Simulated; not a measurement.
**ZrB2/SiC/HfB2: conductance for both polarities**

Both polarities of the barrier in ZrB2/SiC/HfB2, relaxed and compared. The lower electrode is ZrB2 AlB2(0001), the upper one HfB2 AlB2(0001); the barrier is SiC wurtzite(0001) (whole bilayers). In the first transport cell, after relaxation, the nearest pair of electrode and barrier is Zr–C at 2.22 Å, along the normal, at the lower face and Hf–Si at 2.89 Å, along the normal, at the upper one. All share a net of side 3.09 Å, which strains the lower electrode by -2.8 %, the upper one by -1.9 % and the barrier by +0.0 %, against typed lattice constants near PBE's. The first steps treat the bulk electrodes alone.

Main program and level: unnamed code; PBE DFT, plane waves, PAW files, in the first sound run; inputs show where later runs differ.

## (1) Set-up

Symmetry: P6/mmm, No. 191, hexagonal system. Conventional cell: a = 3.090 Å, b = 3.090 Å, c = 3.620 Å, α = 90.00°, β = 90.00°, γ = 120.00°. Zr has 12 B at 2.54 Å nearest. Nearest to B lie 3 B at 1.78 Å and 6 Zr at 2.54 Å. Farther neighbours are not listed.

Structure file:

```cif
data_structure
_symmetry_space_group_name_H-M 'P6/mmm'
_symmetry_Int_Tables_number 191
_cell_length_a 3.0900
_cell_length_b 3.0900
_cell_length_c 3.6203
_cell_angle_alpha 90.000
_cell_angle_beta 90.000
_cell_angle_gamma 120.000
_cell_volume 29.94
loop_
_atom_site_label
_atom_site_type_symbol
_atom_site_symmetry_multiplicity
_atom_site_Wyckoff_symbol
_atom_site_fract_x
_atom_site_fract_y
_atom_site_fract_z
_atom_site_occupancy
Zr1 Zr 1 a 0.00000 0.00000 0.00000 1
B1 B 2 d 0.33333 0.66667 0.50000 1
```

## (2) Layer spacing of the electrode, electrode ZrB2 AlB2(0001)

The electrode is held to the junction's net and relaxed along the normal; its spacing is used for the ideal lead layers.

Input file input.yaml:

```yaml
crystal:
  lattice:
    - [3.09, 0.0, 0.0]
    - [-1.545, 2.6760184977, 0.0]
    - [0.0, 0.0, 3.6203301887]
  atoms:
    - { symbol: Zr, position: [0.0, 0.0, 0.0] }
    - { symbol: B, position: [0.3333333333, 0.6666666667, 0.5] }
    - { symbol: B, position: [0.6666666667, 0.3333333333, 0.5] }
kpoints:
  mp_grid: { grid: [12, 12, 9] }
scf:
  occupations: { method: fermi_dirac, width: 0.1 }
  max_iter: 150
hamiltonian:
  xc: pbe
relax:
  f_tol: 0.01
  max_steps: 40
  cell: { fix: [a, b, angles] }
```

The run is started by

```sh
> dft run input.yaml --threads 4 --pin off --max-ram 10240MiB --backend cpu --events-out ev --progress --plain --runs-dir out
```

Numbers of over 12 decimals in the logs are rounded to 6 here.

What it wrote:

```text
Engine: dft, aarch64-unknown-linux-gnu
Pseudopotentials: kind: paw
Pseudopotential: Zr, paw, valence charge 12, recommended cutoff 420 eV (normal), Zr.paw
Pseudopotential: B, paw, valence charge 3, recommended cutoff 420 eV (normal), B.paw
Functional definition: PBE
  parameter kappa = 0.804
  parameter beta = 0.066725
  exchange = pbe_x(kappa = kappa, mu = beta*pi^2/3)
  correlation = pbe_c(beta = beta)
Crystal: 3 atoms, lattice volume = 29.936 Å³
Basis set: ecut = 420 eV, 565 PW (Γ), exchange–correlation on 48×48×50 points (8 copies of the dense FFT grid, shifted against one another)
Bands: 13, of which v1, the nominal top of the filled ones, is band 9 counted from 1 (8 counted from 0)
Symmetry: 24 space group operations
Space group: P6/mmm (ITA 191), of the structure as read, at distance tolerance 3.1e-5 Å
k-points: 95 of 1296
Non-local potential: Zr, projectors of the file, l = 0: 3, l = 1: 2, l = 2: 2, l = 3: 2
Non-local potential: B, projectors of the file, l = 0: 2, l = 1: 2, l = 2: 1
PAW form: soft (Blöchl's): semilocal exchange-correlation on the pseudo side does not see the compensation charge
PAW one-centre angular grid: Zr, 590 points (default); XC on 64 Gauss nodes
PAW one-centre angular grid: B, 110 points (default); XC on 64 Gauss nodes
Initial density: superposition of atomic densities (neutral atoms: chi_scale 0, normalization atom), corrected by the library's trained network
Initial wavefunctions: pseudopotential atomic-orbital guess
Functional: x = pbe(κ = 0.804, μ = 0.219515), c = pbe(β = 0.066725)
SCF iter   1: F=—  HF=-4498.652664 eV  |F-HF|=—  |Δ(HF+E_count)|=         —  Δρ=1.20e-3  dr2=1.97e-4  ethr=1.77e-3  ⟨swp⟩=4.9  Hψ=6033  notcnv=0
preconditioner: auto → none  [insulator: Δε(μ)=0.375 eV  Ē_g=17.016 eV  σ=0.100 eV  W_gap=0.52  n_scr=8 (ndim 8)  ℏωp=27.1 eV  f_vac=0.000  D(μ)=0.25/eV (n_scr^D=0)  ε∞_Penn≈3.5]
SCF iter   2: F=—  HF=-4498.652638 eV  |F-HF|=—  |Δ(HF+E_count)|=   2.63e-5  Δρ=5.46e-4  dr2=4.35e-5  ethr=1.09e-6  ⟨swp⟩=2.1  Hψ=2790  notcnv=0
SCF iter   3: F=—  HF=-4498.652665 eV  |F-HF|=—  |Δ(HF+E_count)|=   2.72e-5  Δρ=1.24e-4  dr2=2.16e-6  ethr=2.42e-7  ⟨swp⟩=2.6  Hψ=2128  notcnv=0
SCF iter   4: F=—  HF=-4498.652666 eV  |F-HF|=—  |Δ(HF+E_count)|=   8.03e-7  Δρ=4.24e-5  dr2=1.92e-7  ethr=1.20e-8  ⟨swp⟩=2.9  Hψ=2110  notcnv=0
iter 5 did not close the SCF: its close was put off for the readings that it lacked (scf_convergence_deferred on its scf_iter line)
SCF iter   5: F=-4498.652666 eV  HF=-4498.652666 eV  |F-HF|=2.32e-9  |Δ(HF+E_count)|=   2.02e-7  Δρ=3.56e-6  dr2=3.46e-9  ethr=1.07e-9  ⟨swp⟩=2.0  Hψ=2087  notcnv=0
SCF iter   6: F=-4498.652666 eV  HF=-4498.652666 eV  |F-HF|=5.46e-11  |Δ(HF+E_count)|=  7.90e-10  Δρ=6.06e-7  dr2=7.63e-11  ethr=1.92e-11  ⟨swp⟩=1.7  Hψ=3746  notcnv=0
SCF 1 converged in 6 iterations: F = -4498.652666 eV  dr2 = 7.63e-11
  greatest PAW one-centre occupation: 0.996 electrons in one spin orbital (limit 2), on the Zr atom at site 0 (counted from 0), in its partial waves of l = 0
relax step   1: F+E_penalty+E_count = -4498.65266603 eV  Δ(F+E_penalty+E_count) = +0.000e0 eV  max|allowed force component| = 1.789e-16 eV/Å  Δτ_max = 0.0000 Å  P = +8.497 GPa  Ω = 29.936 Å³  fix = [a, b, alpha, beta, gamma]  reactions: a +14.407, b +14.407 GPa  (6 SCF iters, dr2 threshold 1.00e-7 eV, accepted)
Crystal: 3 atoms, lattice volume = 29.548 Å³
Basis set: ecut = 420 eV, 563 PW (Γ), exchange–correlation on 48×48×50 points (8 copies of the dense FFT grid, shifted against one another)
Initial density: handed on by an earlier stage of this run
Initial wavefunctions: those handed on with the density
iter 1 solved again at ethr=6.33e-6 eV; its pass at ethr=3.10e-3 eV (dr2=1.14e-3 eV) is discarded
SCF iter   1: F=—  HF=-4498.654333 eV  |F-HF|=—  |Δ(HF+E_count)|=         —  Δρ=1.49e-3  dr2=1.07e-3  ethr=6.33e-6  ⟨swp⟩=1.9  Hψ=8335  notcnv=0
preconditioner: auto → none  [metal: Δε(μ)=0.045 eV  Ē_g=17.093 eV  σ=0.100 eV  W_gap=0.11  n_scr=8 (ndim 8)  ℏωp=27.3 eV  f_vac=0.000  D(μ)=0.23/eV (n_scr^D=0)]
SCF iter   2: F=—  HF=-4498.654048 eV  |F-HF|=—  |Δ(HF+E_count)|=   2.84e-4  Δρ=5.24e-4  dr2=7.63e-5  ethr=5.95e-6  ⟨swp⟩=2.2  Hψ=1532  notcnv=0
SCF iter   3: F=—  HF=-4498.654028 eV  |F-HF|=—  |Δ(HF+E_count)|=   2.02e-5  Δρ=1.18e-4  dr2=2.03e-6  ethr=4.24e-7  ⟨swp⟩=2.1  Hψ=1520  notcnv=0
iter 4 did not close the SCF: its close was put off for the readings that it lacked (scf_convergence_deferred on its scf_iter line)
SCF iter   4: F=-4498.654028 eV  HF=-4498.654028 eV  |F-HF|=6.09e-9  |Δ(HF+E_count)|=   8.40e-8  Δρ=1.11e-5  dr2=2.50e-8  ethr=1.13e-8  ⟨swp⟩=2.2  Hψ=1880  notcnv=0
iter 5 did not close the SCF: its close was put off for the readings that it lacked (scf_convergence_deferred on its scf_iter line)
SCF iter   5: F=-4498.654028 eV  HF=-4498.654028 eV  |F-HF|=1.79e-10  |Δ(HF+E_count)|=   2.55e-9  Δρ=1.06e-6  dr2=3.22e-10  ethr=1.39e-10  ⟨swp⟩=2.1  Hψ=1799  notcnv=0
SCF iter   6: F=-4498.654028 eV  HF=-4498.654028 eV  |F-HF|=3.64e-12  |Δ(HF+E_count)|=  1.64e-11  Δρ=2.04e-7  dr2=9.38e-12  ethr=1.79e-12  ⟨swp⟩=1.0  Hψ=3575  notcnv=0
SCF 2 converged in 6 iterations: F = -4498.654028 eV  dr2 = 9.38e-12
relax step   2: F+E_penalty+E_count = -4498.65402818 eV  Δ(F+E_penalty+E_count) = -1.362e-3 eV  max|allowed force component| = 1.295e-16 eV/Å  Δτ_max = 0.0000 Å  P = +11.791 GPa  Ω = 29.548 Å³  energy of the carried Pulay correction = +5.218e-4 eV  fix = [a, b, alpha, beta, gamma]  reactions: a +16.330, b +16.330 GPa  (6 SCF iters, dr2 threshold 3.00e-7 eV, accepted)
Crystal: 3 atoms, lattice volume = 29.723 Å³
iter 1 solved again at ethr=1.26e-6 eV; its pass at ethr=3.10e-3 eV (dr2=2.26e-4 eV) is discarded
SCF iter   1: F=—  HF=-4498.655289 eV  |F-HF|=—  |Δ(HF+E_count)|=         —  Δρ=6.80e-4  dr2=2.29e-4  ethr=1.26e-6  ⟨swp⟩=2.0  Hψ=8189  notcnv=0
preconditioner: auto → none  [metal: Δε(μ)=0.037 eV  Ē_g=9.005 eV  σ=0.100 eV  W_gap=0.09  n_scr=8 (ndim 8)  ℏωp=21.5 eV  f_vac=0.000  D(μ)=0.24/eV (n_scr^D=0)]
SCF iter   2: F=—  HF=-4498.655229 eV  |F-HF|=—  |Δ(HF+E_count)|=   5.98e-5  Δρ=2.35e-4  dr2=1.56e-5  ethr=1.26e-6  ⟨swp⟩=2.2  Hψ=1552  notcnv=0
SCF iter   3: F=—  HF=-4498.655225 eV  |F-HF|=—  |Δ(HF+E_count)|=   4.17e-6  Δρ=5.46e-5  dr2=4.82e-7  ethr=8.69e-8  ⟨swp⟩=2.1  Hψ=1511  notcnv=0
iter 4 did not close the SCF: its close was put off for the readings that it lacked (scf_convergence_deferred on its scf_iter line)
SCF iter   4: F=-4498.655225 eV  HF=-4498.655225 eV  |F-HF|=3.33e-9  |Δ(HF+E_count)|=   4.20e-8  Δρ=5.81e-6  dr2=8.51e-9  ethr=2.68e-9  ⟨swp⟩=2.2  Hψ=2023  notcnv=0
iter 5 did not close the SCF: its close was put off for the readings that it lacked (scf_convergence_deferred on its scf_iter line)
SCF iter   5: F=-4498.655225 eV  HF=-4498.655225 eV  |F-HF|=1.18e-11  |Δ(HF+E_count)|=  2.27e-11  Δρ=5.23e-7  dr2=4.99e-11  ethr=4.73e-11  ⟨swp⟩=2.1  Hψ=1748  notcnv=0
SCF iter   6: F=-4498.655225 eV  HF=-4498.655225 eV  |F-HF|=3.64e-12  |Δ(HF+E_count)|=  1.46e-11  Δρ=1.17e-7  dr2=3.81e-12  ethr=1.00e-12  ⟨swp⟩=1.0  Hψ=2947  notcnv=0
SCF 3 converged in 6 iterations: F = -4498.655225 eV  dr2 = 3.81e-12
relax step   3: F+E_penalty+E_count = -4498.65522462 eV  Δ(F+E_penalty+E_count) = -1.196e-3 eV  max|allowed force component| = 1.974e-16 eV/Å  Δτ_max = 0.0000 Å  P = +10.278 GPa  Ω = 29.723 Å³  energy of the carried Pulay correction = +2.865e-4 eV  fix = [a, b, alpha, beta, gamma]  reactions: a +15.448, b +15.448 GPa  (6 SCF iters, dr2 threshold 3.00e-7 eV, accepted)
[...]
relax step   4: F+E_penalty+E_count = -4498.65523064 eV  Δ(F+E_penalty+E_count) = -6.020e-6 eV  max|allowed force component| = 1.665e-16 eV/Å  Δτ_max = 0.0000 Å  P = +10.311 GPa  Ω = 29.719 Å³  energy of the carried Pulay correction = +2.917e-4 eV  fix = [a, b, alpha, beta, gamma]  reactions: a +15.467, b +15.467 GPa  (6 SCF iters, dr2 threshold 9.63e-9 eV, accepted)
Initial wavefunctions: pseudopotential atomic-orbital guess (no wavefunctions were taken with the density)
iter 1 solved again at ethr=5.40e-8 eV; its pass at ethr=3.10e-3 eV (dr2=9.72e-6 eV) is discarded
SCF iter   1: F=—  HF=-4498.654927 eV  |F-HF|=—  |Δ(HF+E_count)|=         —  Δρ=2.44e-5  dr2=1.92e-8  ethr=5.40e-8  ⟨swp⟩=3.1  Hψ=9542  notcnv=0
SCF iter   2: F=—  HF=-4498.654927 eV  |F-HF|=—  |Δ(HF+E_count)|=   4.91e-8  Δρ=1.25e-5  dr2=4.61e-9  ethr=1.07e-10  ⟨swp⟩=2.1  Hψ=2074  notcnv=0
SCF iter   3: F=—  HF=-4498.654927 eV  |F-HF|=—  |Δ(HF+E_count)|=   3.05e-8  Δρ=1.30e-6  dr2=1.67e-10  ethr=2.56e-11  ⟨swp⟩=2.0  Hψ=1716  notcnv=0
iter 4 did not close the SCF: its close was put off for the readings that it lacked (scf_convergence_deferred on its scf_iter line)
SCF iter   4: F=-4498.654927 eV  HF=-4498.654927 eV  |F-HF|=1.82e-12  |Δ(HF+E_count)|=  2.21e-10  Δρ=1.46e-7  dr2=3.37e-12  ethr=1.00e-12  ⟨swp⟩=2.1  Hψ=1990  notcnv=0
iter 5 did not close the SCF: its close was put off for the readings that it lacked (scf_convergence_deferred on its scf_iter line)
SCF iter   5: F=-4498.654927 eV  HF=-4498.654927 eV  |F-HF|=2.73e-12  |Δ(HF+E_count)|=    0.00e0  Δρ=2.37e-8  dr2=1.32e-13  ethr=1.00e-12  ⟨swp⟩=1.0  Hψ=1235  notcnv=0
iter 6 did not close the SCF: its close was put off for the readings that it lacked (scf_convergence_deferred on its scf_iter line)
SCF iter   6: F=-4498.654927 eV  HF=-4498.654927 eV  |F-HF|=9.09e-13  |Δ(HF+E_count)|=  2.73e-12  Δρ=2.00e-9  dr2=5.23e-16  ethr=1.00e-12  ⟨swp⟩=1.0  Hψ=1235  notcnv=0
iter 7 did not close the SCF: its close was put off for the readings that it lacked (scf_convergence_deferred on its scf_iter line)
SCF iter   7: F=-4498.654927 eV  HF=-4498.654927 eV  |F-HF|=0.00e0  |Δ(HF+E_count)|=  9.09e-13  Δρ=5.20e-10  dr2=6.56e-17  ethr=1.00e-12  ⟨swp⟩=1.0  Hψ=1235  notcnv=0
SCF iter   8: F=-4498.654927 eV  HF=-4498.654927 eV  |F-HF|=9.09e-13  |Δ(HF+E_count)|=    0.00e0  Δρ=1.57e-10  dr2=3.93e-18  ethr=1.00e-12  ⟨swp⟩=1.9  Hψ=3144  notcnv=0
SCF 5 converged in 8 iterations: F = -4498.654927 eV  dr2 = 3.93e-18
relax step   5: F+E_penalty+E_count = -4498.65492725 eV  Δ(F+E_penalty+E_count) = +3.034e-4 eV  max|allowed force component| = 1.480e-16 eV/Å  Δτ_max = 0.0000 Å  P = +10.300 GPa  Ω = 29.719 Å³  fix = [a, b, alpha, beta, gamma]  reactions: a +15.461, b +15.461 GPa  stress off target by 2.19e-2 GPa on what of the cell is left free  SCF on the basis re-selected at this cell (its energy is not comparable with the rows above)  (8 SCF iters)
basis re-selected at this cell: Δ(F+E_penalty+E_count) = +3.034e-4 eV, ΔP = -0.011 GPa vs the last step (what re-selecting the basis moved, of the pressure what is left beyond the Pulay correction that the steps carried, after the strain that the cell walked since its last selection, with what the two solves' SCF thresholds leave and, on support functions, any second-order correction that the steps lacked; it is no m [...]
SCF converged after 8 iterations
Free energy (F): -4498.654927 eV
Harris-Foulkes:  -4498.654927 eV  (|F-HF|=9.09e-13)
Internal energy: -4498.646936 eV  (E = F + TS)
E sigma→0 (E₀):  -4498.650932 eV
Entropy (-TS):   -0.007991 eV (-2.664 meV/atom)
Fermi energy:    16.367792 eV
--- Per-component energies (eV) ---
  E_band       = -15.349483
  E_kinetic    = 438.763258
  E_local      = -540.577152  (includes V_loc(G=0)·N_el)
  E_nonlocal   = 101.005849
  E_hartree    = 171.889536
  E_xc         = -230.069697
  E_vxc        = -272.812427  (∫ρ·V_xc dr)
  E_paw        = -3111.107908  (= ΣΔE_a)
  E_vpaw       = -85.508098  (= ΣTr[D̂ρ^β])
  E_aug_tail   = 0.000018  (compensation charges beyond the density's cutoff)
  E_ewald      = -1328.550839
  E_smearing   = -0.007991  (= −TS)
  E_closure    = 0.000000  (closes the sum)
  Σ components = -4498.654927   (vs F -4498.654927, Δ=0.00e0)
--- Forces (eV/Å), atoms counted from 1 ---
  atom   1  Zr    -0.00000000     0.00000000     0.00000000
  atom   2  B      0.00000000    -0.00000000     0.00000000
  atom   3  B      0.00000000     0.00000000     0.00000000
  max |Σ_I F_I| component: 3.70e-17 eV/Å
--- Stress (GPa, compression-positive) ---
       15.461182      -0.000000       0.000000
       -0.000000      15.461182       0.000000
        0.000000       0.000000      -0.021919
  P = ⅓ Tr σ = 10.3001 GPa (103.001 kbar)
--- Relaxed structure (4 steps of the walk, 4 accepted, 1 SCFs on fresh bases) ---
  F+E_penalty+E_count = -4498.65492725 eV   max|allowed force component| = 1.480e-16 eV/Å   (the final SCF, on the basis selected at the relaxed cell)
  cell:  # Å, volume = 29.7187 Å³
    - [3.090000, 0, 0.0]
    - [-1.545000, 2.676018, 0.0]
    - [0.0, 0.0, 3.594039]
  atoms:
    - { symbol: Zr, position: [0, 0, 0.0] }
    - { symbol: B, position: [0.333333, 0.666667, 0.5] }
    - { symbol: B, position: [0.666667, 0.333333, 0.5] }
```

Elapsed: 3.3 s, on 4 threads of Arm Neoverse V1, shared host; peak memory 0.36 GiB; 11 s of CPU time.

Step by step:

| step | energy less that of the first step (eV) | largest force component (eV/Å) | pressure (GPa) | volume (Å³) |
| --- | --- | --- | --- | --- |
| 1 | 0.0000 | 0.0000 | 8.50 | 29.94 |
| 2 | -0.0014 | 0.0000 | 11.79 | 29.55 |
| 3 | -0.0026 | 0.0000 | 10.28 | 29.72 |
| 4 | -0.0026 | 0.0000 | 10.31 | 29.72 |
| 5* | -0.0023 | 0.0000 | 10.30 | 29.72 |

Relaxation steps marked * repeat the geometry before them on a plane-wave basis chosen anew for their cell, so energy and pressure can jump there.

The run keeps the 24 symmetry operations that it works with, so distortions that break them were not tested.

| conventional cell, symmetrised | before | after | change |
| --- | --- | --- | --- |
| a (Å) | 3.090 | 3.090 | +0.0 % |
| b (Å) | 3.090 | 3.090 | +0.0 % |
| c (Å) | 3.620 | 3.594 | -0.7 % |
| volume (Å³/atom) | 9.98 | 9.91 | -0.7 % |

The relaxed structure:

```xyz
3
Lattice="3.0900 0.0000 0.0000 -1.5450 2.6760 0.0000 0.0000 0.0000 3.5940" Properties=species:S:1:pos:R:3 pbc="T T T"
Zr    0.0000    0.0000    0.0000
B     0.0000    1.7840    1.7970
B     1.5450    0.8920    1.7970
```

This step gave:

```yaml
free_energy: -4498.6549 eV
fermi_energy: 16.37 eV
pressure: 10.30 GPa
```

The cell shrank by 0.7 % in volume.

(Continued in part 2 of 6.)

[Logs are printed without paths, hosts, clocks, repeated set-up lines and the standing remarks that a program may print on its own settings, such as how far it seeks lower states.]

[Hosts, paths, dates, database ids (printed as entryN), source tags and the programs' standing remarks are cut or masked in the printed files.]
